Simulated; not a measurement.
Entries from a set of simulations; values are calculated unless marked as measured.

Gap series from Au(110) / 4.0 Å vacuum / Au(110). The cell holds 34 atoms: 34 Au. Cell: a = 2.884 Å, b = 4.078 Å, c = 64.140 Å, α = 90.0°, β = 90.0°, γ = 90.0°. It derives from Au. Regions: left lead, 17 atoms (17 Au); right lead, 17 atoms (17 Au). Vacuum lies along c. The calculation used plane-wave DFT, PBE, PAW files; density and current solved under bias between two reservoirs (Landauer), atoms on ideal sites (and 2 further levels or steps), with cutoff 420 eV, 7×5×1 k-mesh, Fermi-Dirac occupations, smearing width 0.1 eV, left face Au(110), right face Au(110), gap 4 A, plane to plane in one of its runs. The I/V at 0.4 V, gap 4 Å is 0.2651 G0 per cell. The I/V at 0.4 V, gap 5.5 Å is 0.01640 G0 per cell and the decay constant β between the two widest gaps is 1.86 Å⁻¹. The apparent barrier ħ²β²/8m from the widest gaps is 3.28 eV. It took 2 runs, 35 min in all on 4 threads of Arm Neoverse V2, shared host (the runs of this entry). Between the two widest gaps the current (at 0.4 V) falls by a factor of 6.4 per ångström (β = 1.9 Å⁻¹), an apparent barrier of 3.3 eV. The gaps are counted from plane to plane of nuclei. The program's warnings: xc potential rough in thin density. On every other k-point the current at 4 Å differs by up to 2.3 % (at 0.4 V), a sign, though no proof, that the mesh serves. Spin-orbit coupling is left out, which matters for Au.

[Hosts, paths, dates, database ids (printed as entryN), source tags and the programs' standing remarks are cut or masked in the printed files.]
